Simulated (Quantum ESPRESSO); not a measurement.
# KMgI3 (invented, perovskite type): band edges, effective masses and transport, part 3 of 6

How do electrons and holes move in KMgI3 (invented, perovskite type)? Find the band edges, their curvature and the transport coefficients against doping.

Quantum ESPRESSO 7.5; DFT PBE, scalar-relativistic, plane waves, GBRV ultrasoft pseudopotentials.

So far, gap on the ground-state mesh (eV): step 2 (a first look on a coarse mesh) 1.19; step 3 (relaxing cell and atoms, occupations fixed, SCF threshold …) 1.19. The relaxed cell has a = 5.849 Å (conventional setting).

### Step 4. Ground state

The self-consistent density of the unstrained cell, on which its band runs build.

Contents of scf.in:

```
&CONTROL
  calculation = 'scf'
  prefix      = 'x'
  outdir      = './tmp'
  pseudo_dir  = './pseudo'
  tprnfor     = .true.
  tstress     = .true.
/
&SYSTEM
  ibrav       = 0
  nat         = 5
  ntyp        = 3
  ecutwfc     = 45.0
  ecutrho     = 270.0
  occupations = 'fixed'
  nbnd        = 22
/
&ELECTRONS
  conv_thr         = 1.0d-12
  mixing_beta      = 0.7
  electron_maxstep = 100
/
ATOMIC_SPECIES
 K      39.0983  K.upf
 Mg     24.3050  Mg.upf
 I     126.9045  I.upf
CELL_PARAMETERS angstrom
     5.848614860    0.000000000    0.000000000
     0.000000000    5.848614860    0.000000000
     0.000000000    0.000000000    5.848614860
ATOMIC_POSITIONS crystal
 K      0.000000000   0.000000000   0.000000000
 Mg     0.500000000   0.500000000   0.500000000
 I      0.500000000   0.500000000   0.000000000
 I      0.500000000   0.000000000   0.500000000
 I      0.000000000   0.500000000   0.500000000
K_POINTS automatic
 4 4 4 0 0 0
```

On the command line:

```console
$ OMP_NUM_THREADS=1 mpirun -n 4 pw.x -nk 4 -in scf.in > scf.out
```

What it wrote:

```text
[banner, memory and clock lines left out]
Program PWSCF v.7.5

     Message from routine setup:
     using ibrav=0 with symmetry is DISCOURAGED, use correct ibrav instead

     G-vector sticks info

     bravais-lattice index     =            0
     lattice parameter (alat)  =      11.0523  a.u.
     unit-cell volume          =    1350.0681 (a.u.)^3
     number of atoms/cell      =            5
     number of atomic types    =            3
     number of electrons       =        40.00
     number of Kohn-Sham states=           22
     kinetic-energy cutoff     =      45.0000  Ry
     charge density cutoff     =     270.0000  Ry
     scf convergence threshold =      1.0E-12
     mixing beta               =       0.7000
     number of iterations used =            8  plain     mixing
     Exchange-correlation= SLA  PW   PBE  PBE
                           (   1   4   3   4   0   0   0)

     celldm(1)=  11.052280  celldm(2)=   0.000000  celldm(3)=   0.000000
     celldm(4)=   0.000000  celldm(5)=   0.000000  celldm(6)=   0.000000

     crystal axes: (cart. coord. in units of alat)
               a(1) = (   1.000000   0.000000   0.000000 )
               a(2) = (   0.000000   1.000000   0.000000 )
               a(3) = (   0.000000   0.000000   1.000000 )

     reciprocal axes: (cart. coord. in units 2 pi/alat)
               b(1) = (  1.000000  0.000000  0.000000 )
               b(2) = (  0.000000  1.000000  0.000000 )
               b(3) = (  0.000000  0.000000  1.000000 )

     PseudoPot. # 1 for K  read from file:
     ./pseudo/K.upf
     Pseudo is Ultrasoft + core correction, Zval =  9.0
     Using radial grid of  841 points,  6 beta functions with:
                l(1) =   0
                l(2) =   0
                l(3) =   1
                l(4) =   1
                l(5) =   2
                l(6) =   2
     Q(r) pseudized with  6 coefficients,  rinner =    1.500   1.500   1.500
                                                       1.500   1.500

     PseudoPot. # 2 for Mg read from file:
     ./pseudo/Mg.upf
     Pseudo is Ultrasoft, Zval = 10.0
     Using radial grid of  821 points,  7 beta functions with:
                l(1) =   0
                l(2) =   0
                l(3) =   0
                l(4) =   1
                l(5) =   1
                l(6) =   2
                l(7) =   2
     Q(r) pseudized with  8 coefficients,  rinner =    1.200   1.200   1.200
                                                       1.200   1.200

     PseudoPot. # 3 for I  read from file:
     ./pseudo/I.upf
     Pseudo is Ultrasoft + core correction, Zval =  7.0
     Using radial grid of  893 points,  6 beta functions with:
                l(1) =   0
                l(2) =   0
                l(3) =   1
                l(4) =   1
                l(5) =   2
                l(6) =   2
     Q(r) pseudized with  8 coefficients,  rinner =    1.500   1.500   1.500
                                                       1.500   1.500

     atomic species   valence    mass     pseudopotential
     K                 9.00    39.09830     K ( 1.00)
     Mg               10.00    24.30500     Mg( 1.00)
     I                 7.00   126.90450     I ( 1.00)

     48 Sym. Ops., with inversion, found

   Cartesian axes

     site n.     atom                  positions (alat units)
         1        K      tau(   1) = (   0.0000000   0.0000000   0.0000000  )
         2        Mg     tau(   2) = (   0.5000000   0.5000000   0.5000000  )
         3        I      tau(   3) = (   0.5000000   0.5000000   0.0000000  )
         4        I      tau(   4) = (   0.5000000   0.0000000   0.5000000  )
         5        I      tau(   5) = (   0.0000000   0.5000000   0.5000000  )

     number of k points=    10
                       cart. coord. in units 2pi/alat
        k(    1) = (   0.0000000   0.0000000   0.0000000), wk =   0.0312500
        k(    2) = (   0.0000000   0.0000000   0.2500000), wk =   0.1875000
        k(    3) = (   0.0000000   0.0000000  -0.5000000), wk =   0.0937500
        k(    4) = (   0.0000000   0.2500000   0.2500000), wk =   0.3750000
        k(    5) = (   0.0000000   0.2500000  -0.5000000), wk =   0.3750000
        k(    6) = (   0.0000000  -0.5000000  -0.5000000), wk =   0.0937500
        k(    7) = (   0.2500000   0.2500000   0.2500000), wk =   0.2500000
        k(    8) = (   0.2500000   0.2500000  -0.5000000), wk =   0.3750000
        k(    9) = (   0.2500000  -0.5000000  -0.5000000), wk =   0.1875000
        k(   10) = (  -0.5000000  -0.5000000  -0.5000000), wk =   0.0312500

     Dense  grid:   101073 G-vectors     FFT dimensions: (  60,  60,  60)

     Smooth grid:    54963 G-vectors     FFT dimensions: (  48,  48,  48)

     Check: negative core charge=   -0.000002

     Initial potential from superposition of free atoms

     starting charge      39.1960, renormalised to      40.0000
     Starting wfcs are   25 randomized atomic wfcs

     per-process dynamical memory:    75.6 Mb

     Self-consistent Calculation

     iteration #  1     ecut=    45.00 Ry     beta= 0.70
     Davidson diagonalization with overlap
     ethr =  1.00E-02,  avg # of iterations =  2.8

     Threshold (ethr) on eigenvalues was too large:
     Diagonalizing with lowered threshold

     Davidson diagonalization with overlap
     ethr =  5.85E-04,  avg # of iterations =  2.7

     total energy              =    -379.62054603 Ry
     estimated scf accuracy    <       0.22019102 Ry

     iteration #  2     ecut=    45.00 Ry     beta= 0.70
     Davidson diagonalization with overlap
     ethr =  5.50E-04,  avg # of iterations =  3.6

     total energy              =    -379.68186601 Ry
     estimated scf accuracy    <       0.01676855 Ry

     iteration #  3     ecut=    45.00 Ry     beta= 0.70
     Davidson diagonalization with overlap
     ethr =  4.19E-05,  avg # of iterations =  5.7

     total energy              =    -379.68570229 Ry
     estimated scf accuracy    <       0.00082011 Ry

     iteration #  4     ecut=    45.00 Ry     beta= 0.70
     Davidson diagonalization with overlap
     ethr =  2.05E-06,  avg # of iterations =  6.1

     total energy              =    -379.68593381 Ry
     estimated scf accuracy    <       0.00005799 Ry

     iteration #  5     ecut=    45.00 Ry     beta= 0.70
     Davidson diagonalization with overlap
     ethr =  1.45E-07,  avg # of iterations =  5.3

     total energy              =    -379.68596530 Ry
     estimated scf accuracy    <       0.00000062 Ry

     iteration #  6     ecut=    45.00 Ry     beta= 0.70
     Davidson diagonalization with overlap
     ethr =  1.54E-09,  avg # of iterations = 10.1

     total energy              =    -379.68596857 Ry
     estimated scf accuracy    <       0.00000009 Ry

     iteration #  7     ecut=    45.00 Ry     beta= 0.70
     Davidson diagonalization with overlap
     ethr =  2.13E-10,  avg # of iterations =  4.6

     total energy              =    -379.68596859 Ry
     estimated scf accuracy    <          8.6E-09 Ry

     iteration #  8     ecut=    45.00 Ry     beta= 0.70
     Davidson diagonalization with overlap
     ethr =  2.15E-11,  avg # of iterations =  4.4

     total energy              =    -379.68596860 Ry
     estimated scf accuracy    <          7.9E-11 Ry

     iteration #  9     ecut=    45.00 Ry     beta= 0.70
     Davidson diagonalization with overlap
     ethr =  1.97E-13,  avg # of iterations =  9.7

     total energy              =    -379.68596860 Ry
     estimated scf accuracy    <          1.4E-11 Ry

     iteration # 10     ecut=    45.00 Ry     beta= 0.70
     Davidson diagonalization with overlap
     ethr =  1.00E-13,  avg # of iterations =  2.3

     total energy              =    -379.68596860 Ry
     estimated scf accuracy    <          6.4E-12 Ry

     iteration # 11     ecut=    45.00 Ry     beta= 0.70
     Davidson diagonalization with overlap
     ethr =  1.00E-13,  avg # of iterations =  1.0

     End of self-consistent calculation

          k = 0.0000 0.0000 0.0000 (  6931 PWs)   bands (ev):

   -73.4120 -40.1727 -40.1727 -40.1727 -27.2598 -10.7143 -10.7143 -10.7143
    -9.3211  -8.5381  -8.5381  -0.4450  -0.4450  -0.4450   1.7603   1.7603
     1.7603   2.0860   2.0860   2.0860   3.7632   5.9323

          k = 0.0000 0.0000 0.2500 (  6896 PWs)   bands (ev):

   -73.4120 -40.1727 -40.1727 -40.1727 -27.2598 -10.7202 -10.7140 -10.7140
    -9.2251  -8.6402  -8.5350  -0.3656  -0.3354  -0.3354   1.4157   1.5769
     1.5769   1.6396   1.9829   1.9829   4.6883   6.6106

          k = 0.0000 0.0000-0.5000 (  6848 PWs)   bands (ev):

   -73.4120 -40.1727 -40.1727 -40.1727 -27.2597 -10.7260 -10.7136 -10.7136
    -9.0701  -8.8016  -8.5319  -0.2133  -0.1979  -0.1979   0.8659   1.3218
     1.3218   1.5284   1.9423   1.9423   5.9366   7.4011

          k = 0.0000 0.2500 0.2500 (  6889 PWs)   bands (ev):

   -73.4120 -40.1727 -40.1727 -40.1727 -27.2597 -10.7200 -10.7175 -10.7137
    -9.1386  -8.6656  -8.5943  -0.8308  -0.2162   0.3025   0.7924   1.4566
     1.5196   1.7495   1.7835   2.1548   5.2459   7.1076

          k = 0.0000 0.2500-0.5000 (  6856 PWs)   bands (ev):

   -73.4120 -40.1727 -40.1727 -40.1727 -27.2597 -10.7234 -10.7172 -10.7133
    -8.9933  -8.7925  -8.6109  -0.9852  -0.0623   0.4491   0.7367   1.2219
     1.3169   1.6443   1.7813   2.1775   6.3460   7.6132

          k = 0.0000-0.5000-0.5000 (  6872 PWs)   bands (ev):

   -73.4120 -40.1727 -40.1727 -40.1727 -27.2597 -10.7209 -10.7209 -10.7130
    -8.8231  -8.7834  -8.7834  -1.2744   0.1238   0.1859   1.2456   1.2456
     1.3120   1.3120   1.5789   2.5565   7.5413   7.9137

          k = 0.2500 0.2500 0.2500 (  6899 PWs)   bands (ev):

   -73.4120 -40.1727 -40.1727 -40.1727 -27.2597 -10.7196 -10.7164 -10.7164
    -9.0632  -8.6635  -8.6635  -1.2801   0.3838   0.3838   0.7010   1.0305
     1.0305   2.1315   2.1622   2.1622   5.5882   7.2127

          k = 0.2500 0.2500-0.5000 (  6886 PWs)   bands (ev):

   -73.4120 -40.1727 -40.1727 -40.1727 -27.2597 -10.7212 -10.7170 -10.7152
    -8.9332  -8.7875  -8.6614  -1.5162   0.4312   0.6074   0.6174   0.6780
     1.3360   2.0289   2.1538   2.2631   6.5273   7.2242

          k = 0.2500-0.5000-0.5000 (  6920 PWs)   bands (ev):

   -73.4120 -40.1727 -40.1727 -40.1727 -27.2597 -10.7189 -10.7189 -10.7151
    -8.8026  -8.7825  -8.7825  -1.8210   0.2387   0.5629   0.5629   0.9330
     1.5860   2.1407   2.1407   2.5664   6.8716   7.4245

          k =-0.5000-0.5000-0.5000 (  6872 PWs)   bands (ev):

   -73.4120 -40.1727 -40.1727 -40.1727 -27.2597 -10.7169 -10.7169 -10.7169
    -8.7816  -8.7816  -8.7816  -2.1627   0.2938   0.2938   0.2938   1.5931
     1.5931   2.5765   2.5765   2.5765   6.3655   6.9444

     highest occupied, lowest unoccupied level (ev):     2.5765    3.7632

!    total energy              =    -379.68596860 Ry
     estimated scf accuracy    <          3.3E-13 Ry

     The total energy is the sum of the following terms:
     one-electron contribution =    -159.14269629 Ry
     hartree contribution      =      87.04837101 Ry
     xc contribution           =    -171.26429321 Ry
     ewald contribution        =    -136.32735011 Ry

     convergence has been achieved in  11 iterations

     Forces acting on atoms (cartesian axes, Ry/au):

     atom    1 type  1   force =     0.00000000    0.00000000    0.00000000
     atom    2 type  2   force =     0.00000000    0.00000000    0.00000000
     atom    3 type  3   force =     0.00000000    0.00000000    0.00000000
     atom    4 type  3   force =     0.00000000    0.00000000    0.00000000
     atom    5 type  3   force =     0.00000000    0.00000000    0.00000000

     Total force =     0.000000     Total SCF correction =     0.000000

     Computing stress (Cartesian axis) and pressure

          total   stress  (Ry/bohr**3)                   (kbar)     P=        0.03
   0.00000023   0.00000000   0.00000000            0.03        0.00        0.00
   0.00000000   0.00000023   0.00000000            0.00        0.03        0.00
   0.00000000   0.00000000   0.00000023            0.00        0.00        0.03

     XML data file, charge density, pseudopotentials, collected wavefunctions
```

The job ended after 21 s (4 MPI ranks of Arm Neoverse V2, shared host; peak memory 0.2 GiB; 84 s of CPU time).

At this level the gap is 1.19 eV on the k-mesh of the self-consistent run, which can miss the band edges.

[end of part 3 of 6]

[Launcher and loader lines and one remark on files are left out of these logs.]

[Logs are printed without paths, hosts, clocks, repeated set-up lines and the standing remarks that a program may print on its own settings, such as how far it seeks lower states.]

[Hosts, paths, dates, database ids (printed as entryN), source tags and the programs' standing remarks are cut or masked in the printed files.]
